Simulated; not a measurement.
# Dielectric response of AlAs (110) films, part 3 of 3

Wanted: ε of zincblende AlAs (110) by finite fields on slabs, and the band edges against the vacuum where run.

Plane-wave DFT, PBE, built-in PAW (the session's first sound run).

So far. Step 23 (Response with the atoms relaxed, 24 atoms, units 12): The induced dipole is that of a conductor 23.18 Å thick. Step 26 (The bulk crystal): The gap is 1.44 eV.

## (27) Band edges against the vacuum, levels PBE

This step: plane-wave DFT, PBE, built-in PAW; band edges against the vacuum, bulk levels by PBE.

System of this step: AlAs (110), 12 units. The cell holds 24 atoms: 12 Al and 12 As. Its edges and angles: a = 4.002 Å, b = 5.660 Å, c = 40.012 Å, α = 90.0°, β = 90.0°, γ = 90.0°. It derives from AlAs (zincblende AlAs). Vacuum lies along c.

The averaged potential in the middle of the thickest slab ties the bulk's levels to the vacuum level.

The input, align.yaml:

```yaml
surface:
  bulk: { run: bulk.run }
  slab: { run: end12.run, axis: 3 }
  face: plus
  period: 2.00111
```

On the command line:

```sh
$ dft align-bands align.yaml -- --threads 4 --pin off
```

It took 0.07 s on 4 threads of Arm Neoverse V1, shared host.

Numbers from this step:

- ionisation energy: 5.156 eV
- electron affinity: 3.712 eV
- slab level shift: -0.05614 eV

Check by hand: ionisation energy less affinity, 5.16 − (3.71) = 1.44 eV, is the bulk gap at this level.

The program warns that the averaged potential varies by 0.06 eV in the slab's middle, which these edges carry as an error.

## (28) The bulk with HSE06, k-mesh 6×6×6

This step: plane-wave DFT, HSE06, built-in PAW.

System of this step: zincblende AlAs. Symmetry: F-43m, No. 216, cubic system. Conventional cell: a = 5.660 Å, b = 5.660 Å, c = 5.660 Å, α = 90.00°, β = 90.00°, γ = 90.00°. Nearest to Al lie 4 As at 2.45 Å. Nearest to As lie 4 Al at 2.45 Å. Farther neighbours are not listed.

A hybrid functional removes part of the gap error, and is affordable in the small bulk cell.

The input, input.yaml:

```yaml
crystal:
  lattice:
    - [0.0, 2.83, 2.83]
    - [2.83, 0.0, 2.83]
    - [2.83, 2.83, 0.0]
  atoms:
    - { symbol: Al, position: [0.0, 0.0, 0.0] }
    - { symbol: As, position: [0.25, 0.25, 0.25] }
kpoints:
  mp_grid: { grid: [6, 6, 6] }
hamiltonian:
  xc: hse06
scf:
  occupations: { method: fixed }
  convergence: { dr2_threshold: 1.0e-08 }
output:
  eigenvalues: true
checkpoint:
  write: bulk-hse.run
  compress: false
  write_wavefunctions: false
```

On the command line:

```sh
$ dft run input.yaml --threads 4 --pin off --max-ram 8192MiB --backend cpu --events-out ev --progress --plain --runs-dir out
```

Elapsed: 6.1 s, on 4 threads; peak memory 1.3 GiB.

This step gave:

* gap on the k-mesh: 2.077 eV

The gap is 2.08 eV.

## (29) Band edges against the vacuum, levels HSE06

This step: plane-wave DFT, PBE, built-in PAW; band edges against the vacuum, bulk levels by HSE06.

System of this step: AlAs (110), 12 units. The cell holds 24 atoms: 12 Al and 12 As. Cell: a = 4.002 Å, b = 5.660 Å, c = 40.012 Å, α = 90.0°, β = 90.0°, γ = 90.0°. It derives from AlAs (zincblende AlAs). Vacuum lies along c.

The same line-up with the hybrid's levels.

The input, align.yaml:

```yaml
surface:
  bulk: { run: bulk.run, levels_from: { run: bulk-hse.run } }
  slab: { run: end12.run, axis: 3 }
  face: plus
  period: 2.00111
```

On the command line:

```sh
$ dft align-bands align.yaml -- --threads 4 --pin off
```

Elapsed: 0.09 s, on 4 threads.

Numbers from this step:

- ionisation energy: 5.597 eV
- electron affinity: 3.520 eV

Check by hand: ionisation energy less affinity, 5.60 − (3.52) = 2.08 eV, is the bulk gap at this level.

The program warns that the averaged potential varies by 0.06 eV in the slab's middle, which these edges carry as an error.

## (30) A changed input: kpoints.mp_grid.shift = [0.5, 0.5, 0.0]

This step: plane-wave DFT, PBE, built-in PAW.

System of this step: AlAs (110), 5 units. The cell holds 10 atoms: 5 Al and 5 As. Cell: a = 4.002 Å, b = 5.660 Å, c = 26.004 Å, α = 90.0°, β = 90.0°, γ = 90.0°. It derives from AlAs (zincblende AlAs). Vacuum lies along c.

A run with a changed input: it repeats the earlier run at 0.1 V/Å, 5 units with kpoints.mp_grid.shift to [0.5, 0.5, 0.0].

The input, input.yaml:

```yaml
crystal:
  lattice:
    - [4.00222438, 0.0, 0.0]
    - [0.0, 5.66, 0.0]
    - [0.0, 0.0, 26.004448763]
  atoms:
    - { symbol: Al, position: [0.5, 0.5557587275, 0.3617004831] }
    - { symbol: As, position: [0.0, 0.7637780733, 0.3340315377] }
    - { symbol: Al, position: [0.0, -0.0285535272, 0.4182844293] }
    - { symbol: As, position: [0.5, 0.2267150421, 0.4219222561] }
    - { symbol: Al, position: [0.5, 0.4782742387, 0.500000003] }
    - { symbol: As, position: [0.0, 0.7363292916, 0.499999996] }
    - { symbol: Al, position: [0.0, -0.0285535652, 0.5817155709] }
    - { symbol: As, position: [0.5, 0.2267149997, 0.5780777454] }
    - { symbol: Al, position: [0.5, 0.555758691, 0.6382995163] }
    - { symbol: As, position: [0.0, 0.7637780285, 0.6659684621] }
kpoints:
  mp_grid: { grid: [8, 6, 1], shift: [0.5, 0.5, 0.0] }
hamiltonian:
  xc: pbe
scf:
  occupations: { method: fixed }
  convergence: { dr2_threshold: 1.0e-10 }
efield:
  axis: 3
  dipole_correction: true
  ramp_position: 0.97
  ramp_width: 0.06
  amplitude: 0.1
output:
  write_potential: true
  write_density: true
  volumetric_format: npy
```

On the command line:

```sh
$ dft run input.yaml --threads 4 --pin off --max-ram 8192MiB --backend cpu --events-out ev --progress --plain --runs-dir out
```

Wall time 18 s (4 threads); peak memory 1.1 GiB.

Numbers from this step:

| Property | Result |
| --- | --- |
| gap on the k-mesh | 1.115 eV |
| dipole along the normal | 0.1246 e·Å |

```tsv
quantity	this run	earlier run	difference
dipole along the normal (e·Å)	0.1246	0.1246	3.1e-6
gap on the k-mesh (eV)	1.115	0.7237	0.39
```

What moves beyond 0.01 in its unit (for the dipole 0.5 % and 5e-5 e·Å): gap on the k-mesh (+0.392 eV).

## (31) Varying the input

Another changed input: it repeats the earlier run at 0.1 V/Å, 5 units with scf.algorithm to density_mixing and kpoints.mp_grid.grid from [8, 6, 1] to [10, 8, 1].

input.yaml, as its differences from that of step 30:

```diff
@@ -17,3 +17,3 @@
 kpoints:
-  mp_grid: { grid: [8, 6, 1], shift: [0.5, 0.5, 0.0] }
+  mp_grid: { grid: [10, 8, 1] }
 hamiltonian:
@@ -23,2 +23,3 @@
   convergence: { dr2_threshold: 1.0e-10 }
+  algorithm: density_mixing
 efield:
```

Elapsed: 42 s, on 4 threads; peak memory 1.5 GiB; 2.7 min of CPU time.

Numbers from this step:

- gap on the k-mesh: 0.7240 eV

```tsv
quantity	this run	earlier run	difference
dipole along the normal (e·Å)	0.1246	0.1246	1.9e-6
gap on the k-mesh (eV)	0.7240	0.7237	2.3e-4
```

Nothing in the table moves by 0.01 in its unit (for the dipole 0.5 % and 5e-5 e·Å).

## (32) Summary of results

```
electronic ε from the thickness series : 9.52
static ε from the thickness series     : 11.5
local electronic ε, middle of 12 units : 9.57
ionisation energy, levels by PBE       : 5.16 eV
electron affinity, levels by PBE       : 3.71 eV
ionisation energy, levels by HSE06     : 5.60 eV
electron affinity, levels by HSE06     : 3.52 eV
```

What this shows: The films give an electronic ε of 9.52 and a static ε of 11.5. The slope of the series and the field inside the thickest film give 9.52 and 9.57, in agreement. Ions raise ε from 9.52 to 11.5. The static value rests on two thicknesses alone. HSE06 levels deepen the valence edge by 0.44 eV on the same PBE surface dipole. The alignment warns that the averaged potential still varies by 0.06 eV in the slab's middle, which the band edges carry as an error. The in-plane lattice constants are held at typed bulk values. Semilocal functionals tend to overestimate the electronic ε a little.

[Logs are printed without paths, hosts, clocks, repeated set-up lines and the standing remarks that a program may print on its own settings, such as how far it seeks lower states.]

[Hosts, paths, dates, database ids (printed as entryN), source tags and the programs' standing remarks are cut or masked in the printed files.]

[Maps of the electrostatic potential energy from the program leave out the sawtooth potential of an applied field or a dipole correction, so their vacuum need not be flat; planar profiles and work functions include it.]
